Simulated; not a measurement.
## Offsets and T(E) for GaN/AlN: relaxing along the normal, strain 0.0288, crystal AlN wurtzite(0001)

PBE DFT, plane waves, PAW files.

It takes space group P6_3mc (No. 186, hexagonal). The conventional cell has a = 3.220 Å, b = 3.220 Å, c = 4.919 Å, α = 90.00°, β = 90.00°, γ = 120.00°. Nearest to Al lie 4 N at 1.88 to 1.95 Å. Nearest to N lie 4 Al at 1.88 to 1.95 Å. Farther neighbours and most contacts between anions are not listed.

Relaxation path:

```csv
step,energy less that of the first step (eV),largest force component (eV/Å),pressure (GPa),volume (Å³)
1,0.0000,0.4831,-6.47,44.17
2,-0.0086,0.3456,-6.96,44.25
3,-0.0183,0.0347,-7.48,44.27
4,-0.0184,0.0030,-7.53,44.28
5*,-0.0187,0.0029,-7.52,44.28
6,-0.0187,0.0001,-7.54,44.29
7*,-0.0187,0.0001,-7.54,44.29
```

Relaxation steps marked * repeat the geometry before them on a plane-wave basis chosen anew for their cell, so energy and pressure can jump there.

The run keeps the 12 symmetry operations that it works with, so distortions that break them were not tested.

```csv
"conventional cell, symmetrised",before,after,change
a (Å),3.220,3.220,+0.0 %
b (Å),3.220,3.220,+0.0 %
c (Å),4.919,4.932,+0.3 %
volume (Å³/atom),11.04,11.07,+0.3 %
```

The atoms that moved most (Å, as changes of fractional coordinates times the final cell):

```csv
atom,dx,dy,dz,length
N4,0.000,0.000,0.018,0.018
Al1,0.000,0.000,-0.018,0.018
Al3,0.000,0.000,-0.018,0.018
N2,0.000,0.000,0.018,0.018
```

The relaxed structure:

```xyz
4
Lattice="3.2200 0.0000 0.0000 -1.6100 2.7886 0.0000 0.0000 0.0000 4.9320" Properties=species:S:1:pos:R:3 pbc="T T T"
Al    0.0000    1.8591   -0.0184
N     0.0000    1.8591    1.9024
Al    1.6100    0.9295    2.4476
N     1.6100    0.9295    4.3685
```

Numbers from this step:

- free energy: -1848.4173 eV
- Fermi energy: 6.784 eV
- pressure: -7.543 GPa

What was run to get this?

The system, level and task follow from the heading and the kind of results. Meshes, cutoffs and thresholds can't be read from the results; these are the ones that the run used.

input.yaml

```yaml
crystal:
  lattice:
    - [3.22, 0.0, 0.0]
    - [-1.61, 2.7886018002, 0.0]
    - [0.0, 0.0, 4.9189584665]
  atoms:
    - { symbol: Al, position: [0.3333333333, 0.6666666667, 0.0] }
    - { symbol: "N", position: [0.3333333333, 0.6666666667, 0.382] }
    - { symbol: Al, position: [0.6666666667, 0.3333333333, 0.5] }
    - { symbol: "N", position: [0.6666666667, 0.3333333333, 0.882] }
kpoints:
  mp_grid: { grid: [8, 8, 6] }
scf:
  occupations: { method: fixed }
  max_iter: 120
hamiltonian:
  xc: pbe
output: {}
relax:
  f_tol: 0.01
  max_steps: 40
  cell: { fix: [a, b, angles] }
```

Run with:

```sh
dft run input.yaml --threads 4 --pin off --max-ram 10240MiB --backend cpu --events-out ev --progress --plain --runs-dir out
```

Run time: 1.7 s on 4 threads of Intel Xeon 6975P-C (Granite Rapids), shared host (cell relaxation, PBE, AlN, 4 atoms, k-mesh 8×8×6, cutoff 420 eV).

[Logs are printed without paths, hosts, clocks, repeated set-up lines and the standing remarks that a program may print on its own settings, such as how far it seeks lower states.]

[Hosts, paths, dates, database ids (printed as entryN), source tags and the programs' standing remarks are cut or masked in the printed files.]
